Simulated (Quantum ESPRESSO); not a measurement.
# Complex bands of InP (zinc blende type) under compression and tension, part 2 of 4

How does squeezing or stretching InP (zinc blende type) change its quality as a tunnel barrier?

Quantum ESPRESSO 7.5; plane-wave DFT, PBE, GBRV ultrasoft pseudopotentials.

So far: The starting structure; SCF with pw.x, a = 5.602 Å.

### 3. Complex band structure, a = 5.602 Å

Level of this step: complex band structure by pwcond; plane-wave DFT, PBE, GBRV ultrasoft pseudopotentials (Quantum ESPRESSO).

ikind = 0 solves one period of the crystal for all kz, real and complex, at each energy and k across. ewind and epsproj trim the two-dimensional plane-wave basis; nz1 sets the subslabs.

File a0.cbs.in:

```
&inputcond
  outdir = './out'
  prefixl = 'a0.scf'
  band_file = 'a0.cbs'
  ikind = 0
  ewind = 4.0
  epsproj = 1e-05
  nz1 = 7
  energy0 = 3.0
  denergy = -0.1
/
3
  0.00000000 0.00000000 1.00000000
  0.50000000 0.00000000 1.00000000
  0.50000000 0.50000000 1.00000000
41
```

Started as:

```bash
OMP_NUM_THREADS=1 mpirun -n 4 pwcond.x -in a0.cbs.in > a0.cbs.out
```

What it wrote:

```text
[banner, memory and clock lines left out]
Program PWCOND v.7.5 starts

          URL

     ./out/a0.scf.save/

     IMPORTANT: XC functional enforced from input :
     Exchange-correlation= PBE
                           (   1   4   3   4   0   0   0)
     Any further DFT definition will be discarded
     Please, verify this is what you really want

     Reading collected, re-writing distributed wavefunctions

===== INPUT FILE containing the left lead =====

     GEOMETRY:

     lattice parameter (alat)  =       7.4856  a.u.
     the volume                =     593.1929 (a.u.)^3
     the cross section         =      56.0343 (a.u.)^2
     l of the unit cell        =       1.4142 (alat)
     number of atoms/cell      =            4
     number of atomic types    =            2

     crystal axes: (cart. coord. in units of alat)
               a(1) = (  1.0000  0.0000  0.0000 )
               a(2) = (  0.0000  1.0000  0.0000 )
               a(3) = (  0.0000  0.0000  1.4142 )

   Cartesian axes

     site n.     atom                  positions (alat units)
          1        In     tau(  1)=(  0.0000  0.0000  1.4142  )
          2        P      tau(  2)=(  0.5000  0.0000  0.3536  )
          3        In     tau(  3)=(  0.5000  0.5000  0.7071  )
          4        P      tau(  4)=(  0.0000  0.5000  1.0607  )

     nr1s                      =           32
     nr2s                      =           32
     nr3s                      =           45
     nr1sx                     =           32
     nr2sx                     =           32
     nr3sx                     =           45
     nr1                       =           36
     nr2                       =           36
     nr3                       =           48
     nr1x                      =           36
     nr2x                      =           36
     nr3x                      =           48

 _______________________________
  Radii of nonlocal spheres:

     type       ibeta     ang. mom.          radius (alat units)
       In         1         0                    0.3231
       In         2         0                    0.3231
       In         3         1                    0.3231
       In         4         1                    0.3231
       In         5         2                    0.3231
       In         6         2                    0.3231
       P          1         0                    0.2010
       P          2         0                    0.2010
       P          3         1                    0.2010
       P          4         1                    0.2010
       P          5         2                    0.2010
       P          6         2                    0.2010
----- General information -----

----- Complex band structure calculation -----

     nrx                       =           32
     nry                       =           32
     nz1                       =            7

     energy0               =         3.0E+00
     denergy               =        -1.0E-01
     nenergy               =         41
     ecut2d                =         4.0E+01
     ewind                 =         4.0E+00
     epsproj               =         1.0E-05

     number of k_|| points=    3
                       cryst. coord.
        k(    1) = (   0.0000000   0.0000000), wk =   0.3333333
        k(    2) = (   0.5000000   0.0000000), wk =   0.3333333
        k(    3) = (   0.5000000   0.5000000), wk =   0.3333333
----- Information about left lead -----

     nocros                   =           18
     noins                    =           54
     norb                     =           90
     norbf                    =           90
     nrz                      =           45

      iorb      type   ibeta   ang. mom.   m       position (alat)
        1        1       1        0        1   taunew(   1)=(  0.0000  0.0000  0.0000)
        2        1       2        0        1   taunew(   2)=(  0.0000  0.0000  0.0000)
        3        1       3        1        1   taunew(   3)=(  0.0000  0.0000  0.0000)
        4        1       3        1        2   taunew(   4)=(  0.0000  0.0000  0.0000)
        5        1       3        1        3   taunew(   5)=(  0.0000  0.0000  0.0000)
        6        1       4        1        1   taunew(   6)=(  0.0000  0.0000  0.0000)
        7        1       4        1        2   taunew(   7)=(  0.0000  0.0000  0.0000)
        8        1       4        1        3   taunew(   8)=(  0.0000  0.0000  0.0000)
        9        1       5        2        1   taunew(   9)=(  0.0000  0.0000  0.0000)
       10        1       5        2        2   taunew(  10)=(  0.0000  0.0000  0.0000)
       11        1       5        2        3   taunew(  11)=(  0.0000  0.0000  0.0000)
       12        1       5        2        4   taunew(  12)=(  0.0000  0.0000  0.0000)
       13        1       5        2        5   taunew(  13)=(  0.0000  0.0000  0.0000)
       14        1       6        2        1   taunew(  14)=(  0.0000  0.0000  0.0000)
       15        1       6        2        2   taunew(  15)=(  0.0000  0.0000  0.0000)
       16        1       6        2        3   taunew(  16)=(  0.0000  0.0000  0.0000)
       17        1       6        2        4   taunew(  17)=(  0.0000  0.0000  0.0000)
       18        1       6        2        5   taunew(  18)=(  0.0000  0.0000  0.0000)
       19        2       1        0        1   taunew(  19)=(  0.5000  0.0000  0.3536)
       20        2       2        0        1   taunew(  20)=(  0.5000  0.0000  0.3536)
       21        2       3        1        1   taunew(  21)=(  0.5000  0.0000  0.3536)
       22        2       3        1        2   taunew(  22)=(  0.5000  0.0000  0.3536)
       23        2       3        1        3   taunew(  23)=(  0.5000  0.0000  0.3536)
       24        2       4        1        1   taunew(  24)=(  0.5000  0.0000  0.3536)
       25        2       4        1        2   taunew(  25)=(  0.5000  0.0000  0.3536)
       26        2       4        1        3   taunew(  26)=(  0.5000  0.0000  0.3536)
       27        2       5        2        1   taunew(  27)=(  0.5000  0.0000  0.3536)
       28        2       5        2        2   taunew(  28)=(  0.5000  0.0000  0.3536)
       29        2       5        2        3   taunew(  29)=(  0.5000  0.0000  0.3536)
       30        2       5        2        4   taunew(  30)=(  0.5000  0.0000  0.3536)
       31        2       5        2        5   taunew(  31)=(  0.5000  0.0000  0.3536)
       32        2       6        2        1   taunew(  32)=(  0.5000  0.0000  0.3536)
       33        2       6        2        2   taunew(  33)=(  0.5000  0.0000  0.3536)
       34        2       6        2        3   taunew(  34)=(  0.5000  0.0000  0.3536)
       35        2       6        2        4   taunew(  35)=(  0.5000  0.0000  0.3536)
       36        2       6        2        5   taunew(  36)=(  0.5000  0.0000  0.3536)
       37        1       1        0        1   taunew(  37)=(  0.5000  0.5000  0.7071)
       38        1       2        0        1   taunew(  38)=(  0.5000  0.5000  0.7071)
       39        1       3        1        1   taunew(  39)=(  0.5000  0.5000  0.7071)
       40        1       3        1        2   taunew(  40)=(  0.5000  0.5000  0.7071)
       41        1       3        1        3   taunew(  41)=(  0.5000  0.5000  0.7071)
       42        1       4        1        1   taunew(  42)=(  0.5000  0.5000  0.7071)
       43        1       4        1        2   taunew(  43)=(  0.5000  0.5000  0.7071)
       44        1       4        1        3   taunew(  44)=(  0.5000  0.5000  0.7071)
       45        1       5        2        1   taunew(  45)=(  0.5000  0.5000  0.7071)
       46        1       5        2        2   taunew(  46)=(  0.5000  0.5000  0.7071)
       47        1       5        2        3   taunew(  47)=(  0.5000  0.5000  0.7071)
       48        1       5        2        4   taunew(  48)=(  0.5000  0.5000  0.7071)
       49        1       5        2        5   taunew(  49)=(  0.5000  0.5000  0.7071)
       50        1       6        2        1   taunew(  50)=(  0.5000  0.5000  0.7071)
       51        1       6        2        2   taunew(  51)=(  0.5000  0.5000  0.7071)
       52        1       6        2        3   taunew(  52)=(  0.5000  0.5000  0.7071)
       53        1       6        2        4   taunew(  53)=(  0.5000  0.5000  0.7071)
       54        1       6        2        5   taunew(  54)=(  0.5000  0.5000  0.7071)
       55        2       1        0        1   taunew(  55)=(  0.0000  0.5000  1.0607)
       56        2       2        0        1   taunew(  56)=(  0.0000  0.5000  1.0607)
       57        2       3        1        1   taunew(  57)=(  0.0000  0.5000  1.0607)
       58        2       3        1        2   taunew(  58)=(  0.0000  0.5000  1.0607)
       59        2       3        1        3   taunew(  59)=(  0.0000  0.5000  1.0607)
       60        2       4        1        1   taunew(  60)=(  0.0000  0.5000  1.0607)
       61        2       4        1        2   taunew(  61)=(  0.0000  0.5000  1.0607)
       62        2       4        1        3   taunew(  62)=(  0.0000  0.5000  1.0607)
       63        2       5        2        1   taunew(  63)=(  0.0000  0.5000  1.0607)
       64        2       5        2        2   taunew(  64)=(  0.0000  0.5000  1.0607)
       65        2       5        2        3   taunew(  65)=(  0.0000  0.5000  1.0607)
       66        2       5        2        4   taunew(  66)=(  0.0000  0.5000  1.0607)
       67        2       5        2        5   taunew(  67)=(  0.0000  0.5000  1.0607)
       68        2       6        2        1   taunew(  68)=(  0.0000  0.5000  1.0607)
       69        2       6        2        2   taunew(  69)=(  0.0000  0.5000  1.0607)
       70        2       6        2        3   taunew(  70)=(  0.0000  0.5000  1.0607)
       71        2       6        2        4   taunew(  71)=(  0.0000  0.5000  1.0607)
       72        2       6        2        5   taunew(  72)=(  0.0000  0.5000  1.0607)
       73        1       1        0        1   taunew(  73)=(  0.0000  0.0000  1.4142)
       74        1       2        0        1   taunew(  74)=(  0.0000  0.0000  1.4142)
       75        1       3        1        1   taunew(  75)=(  0.0000  0.0000  1.4142)
       76        1       3        1        2   taunew(  76)=(  0.0000  0.0000  1.4142)
       77        1       3        1        3   taunew(  77)=(  0.0000  0.0000  1.4142)
       78        1       4        1        1   taunew(  78)=(  0.0000  0.0000  1.4142)
       79        1       4        1        2   taunew(  79)=(  0.0000  0.0000  1.4142)
       80        1       4        1        3   taunew(  80)=(  0.0000  0.0000  1.4142)
       81        1       5        2        1   taunew(  81)=(  0.0000  0.0000  1.4142)
       82        1       5        2        2   taunew(  82)=(  0.0000  0.0000  1.4142)
       83        1       5        2        3   taunew(  83)=(  0.0000  0.0000  1.4142)
       84        1       5        2        4   taunew(  84)=(  0.0000  0.0000  1.4142)
       85        1       5        2        5   taunew(  85)=(  0.0000  0.0000  1.4142)
       86        1       6        2        1   taunew(  86)=(  0.0000  0.0000  1.4142)
       87        1       6        2        2   taunew(  87)=(  0.0000  0.0000  1.4142)
       88        1       6        2        3   taunew(  88)=(  0.0000  0.0000  1.4142)
       89        1       6        2        4   taunew(  89)=(  0.0000  0.0000  1.4142)
       90        1       6        2        5   taunew(  90)=(  0.0000  0.0000  1.4142)
 ngper, shell number =          177          27
 ngper, n2d =          177         138
---  E-Ef =    3.0000000  k =    0.0000000   0.0000000
---  ie =          1  ik =          1
 Nchannels of the left tip =            3
 Right moving states:
   k1(2pi/a)   k2(2pi/a)   E-Ef (eV)
   0.2915076   0.0000000   3.0000000
  -0.3265477  -0.0000000   3.0000000
   0.3596027  -0.0000000   3.0000000
 Left moving states:
   k1(2pi/a)   k2(2pi/a)   E-Ef (eV)
  -0.2915076   0.0000000   3.0000000
   0.3265477  -0.0000000   3.0000000
  -0.3596027  -0.0000000   3.0000000

---  E-Ef =    2.9000000  k =    0.0000000   0.0000000
---  ie =          2  ik =          1
 Nchannels of the left tip =            3
 Right moving states:
   k1(2pi/a)   k2(2pi/a)   E-Ef (eV)
   0.2741396   0.0000000   2.9000000
   0.3318608  -0.0000000   2.9000000
  -0.3495224  -0.0000000   2.9000000
 Left moving states:
   k1(2pi/a)   k2(2pi/a)   E-Ef (eV)
  -0.2741396   0.0000000   2.9000000
  -0.3318608  -0.0000000   2.9000000
   0.3495224  -0.0000000   2.9000000
[... further energies and points left out ...]
---  E-Ef =   -0.9000000  k =    0.5000000   0.5000000
---  ie =         40  ik =          3
 Nchannels of the left tip =            0
 Right moving states:
   k1(2pi/a)   k2(2pi/a)   E-Ef (eV)
 Left moving states:
   k1(2pi/a)   k2(2pi/a)   E-Ef (eV)

---  E-Ef =   -1.0000000  k =    0.5000000   0.5000000
---  ie =         41  ik =          3
 Nchannels of the left tip =            0
 Right moving states:
   k1(2pi/a)   k2(2pi/a)   E-Ef (eV)
 Left moving states:
   k1(2pi/a)   k2(2pi/a)   E-Ef (eV)

Note: The following floating-point exceptions are signalling: IEEE_UNDERFLOW_FLAG IEEE_DENORMAL
Note: The following floating-point exceptions are signalling: IEEE_UNDERFLOW_FLAG IEEE_DENORMAL
Note: The following floating-point exceptions are signalling: IEEE_UNDERFLOW_FLAG IEEE_DENORMAL
Note: The following floating-point exceptions are signalling: IEEE_UNDERFLOW_FLAG IEEE_DENORMAL
```

It took 3.6 min on 4 MPI ranks of Intel Xeon at 2.70GHz, shared host; peak memory 0.36 GiB; 14 min of CPU time.

Numbers from this step:

* peak of the smallest κ at the zone centre: 0.096 Å⁻¹
* energy of the peak at the zone centre: 0.7 eV

K across = (0, 0) in the cell's reciprocal vectors; values within 0.0025 1/Å of each other count once, columns are sorted by size at each energy, a dash where no further value was kept. Im kz of the slowest decaying states against energy, zero at the highest filled level of the SCF mesh:

```
energy (eV)  decay 1 (Å⁻¹)  decay 2 (Å⁻¹)  decay 3 (Å⁻¹)
      -1.00          0.848           1.41           1.81
      -0.90          0.831           1.40           1.82
      -0.80          0.814           1.40           1.83
      -0.70          0.797           1.39           1.84
      -0.60          0.779           1.38           1.85
      -0.50          0.762           1.38           1.87
      -0.40          0.744           1.37           1.89
      -0.20          0.706           1.36           1.94
      -0.10          0.687           1.35           1.98
       0.00          0.008          0.668              -
       0.10           0.05          0.096          0.647
       0.20          0.068          0.133          0.627
       0.30          0.079           0.16          0.605
       0.40          0.087          0.182          0.583
       0.50          0.092          0.199          0.561
       0.60          0.095          0.214          0.537
       0.70          0.096          0.227          0.512
       0.80          0.095          0.238          0.486
       0.90          0.092          0.248          0.458
       1.10          0.079          0.263          0.396
       1.20          0.067          0.269          0.359
       1.30          0.049          0.274          0.318
       1.40          0.265          0.278           1.24
       1.50           0.04          0.282          0.288
       1.60          0.284           1.23           1.97
       1.70          0.269          0.286           1.22
       1.80          0.246          0.287           1.21
       1.90          0.217          0.287           1.21
       2.00           0.18          0.287           1.20
       2.10          0.129          0.286           1.19
       2.20          0.012          0.284           1.18
       2.40          0.279           1.17           1.96
       2.50          0.275           1.16           1.95
       2.60          0.271           1.15           1.94
       2.70          0.265           1.14           1.94
       2.80          0.259           1.14           1.93
       2.90          0.252           1.13           1.93
       3.00          0.245           1.12           1.92
```

K across = (1/2, 0) in the cell's reciprocal vectors; values within 0.0025 1/Å of each other count once, columns are sorted by size at each energy, a dash where no further value was kept. The Im kz of the slowest decaying states by energy, zero at the highest filled level of the SCF mesh:

```
energy (eV)  decay 1 (Å⁻¹)  decay 2 (Å⁻¹)  decay 3 (Å⁻¹)
      -1.00          0.099           0.45           1.13
      -0.80          0.134          0.542           1.10
      -0.60          0.158          0.591           1.07
      -0.40          0.174          0.622           1.04
      -0.20          0.186          0.641           1.01
       0.00          0.193          0.654          0.976
       0.10          0.196          0.658           0.96
       0.30          0.198          0.663          0.929
       0.50          0.197          0.665          0.898
       0.70          0.192          0.664          0.867
       0.90          0.183           0.66          0.835
       1.10           0.17          0.655          0.802
       1.30          0.151          0.647          0.769
       1.50          0.122          0.638          0.736
       1.70          0.073          0.626          0.701
       1.90          0.614          0.665           1.69
       2.00          0.607          0.646           1.68
       2.20          0.592          0.608           1.67
       2.40          0.567          0.575           1.65
       2.60          0.523          0.556           1.64
       2.80          0.473          0.536           1.62
       3.00          0.416          0.513           1.61
```

K across = (1/2, 1/2) in the cell's reciprocal vectors; values within 0.0025 1/Å of each other count once, columns are sorted by size at each energy, a dash where no further value was kept. Im kz of the slowest decaying states against energy, zero at the highest filled level of the SCF mesh:

```
energy (eV)  decay 1 (Å⁻¹)  decay 2 (Å⁻¹)  decay 3 (Å⁻¹)
      -1.00          0.301          0.338           1.59
      -0.90          0.301          0.339           1.58
      -0.80            0.3          0.339           1.58
      -0.70          0.298          0.339           1.57
      -0.60          0.296          0.339           1.57
      -0.50          0.293          0.338           1.56
      -0.40           0.29          0.336           1.56
      -0.20          0.282          0.332           1.55
      -0.10          0.277          0.329           1.54
       0.00          0.271          0.326           1.54
       0.10          0.265          0.322           1.53
       0.20          0.259          0.318           1.53
       0.30          0.251          0.313           1.52
       0.40          0.243          0.308           1.52
       0.50          0.234          0.302           1.51
       0.60          0.224          0.296           1.51
       0.70          0.214           0.29           1.50
       0.80          0.202          0.282            1.5
       0.90          0.188          0.275           1.50
       1.10          0.157          0.257           1.48
       1.20          0.137          0.247           1.48
       1.30          0.113          0.236           1.47
       1.40          0.081          0.225           1.47
       1.50          0.012          0.212           1.46
       1.60          0.198           1.46           1.68
       1.70          0.182           1.45           1.67
       1.80          0.164           1.45           1.66
       1.90          0.143           1.44           1.66
       2.00          0.118           1.44           1.65
       2.10          0.084           1.43           1.64
       2.20          0.008           1.43           1.63
       2.40           1.41           1.62           1.85
       2.50           1.41           1.61           1.84
       2.60           1.40           1.60           1.83
       2.70           1.40           1.60           1.82
       2.80           1.39           1.59           1.81
       2.90           1.38           1.58           1.81
       3.00           1.38           1.57            1.8
```

[end of part 2 of 4]

[Logs are printed without paths, hosts, clocks, repeated set-up lines and the standing remarks that a program may print on its own settings, such as how far it seeks lower states.]

[Hosts, paths, dates, database ids (printed as entryN), source tags and the programs' standing remarks are cut or masked in the printed files.]

[Maps of the electrostatic potential energy from the unnamed code leave out the sawtooth potential of an applied field or a dipole correction, so their vacuum need not be flat; planar profiles and work functions include it.]
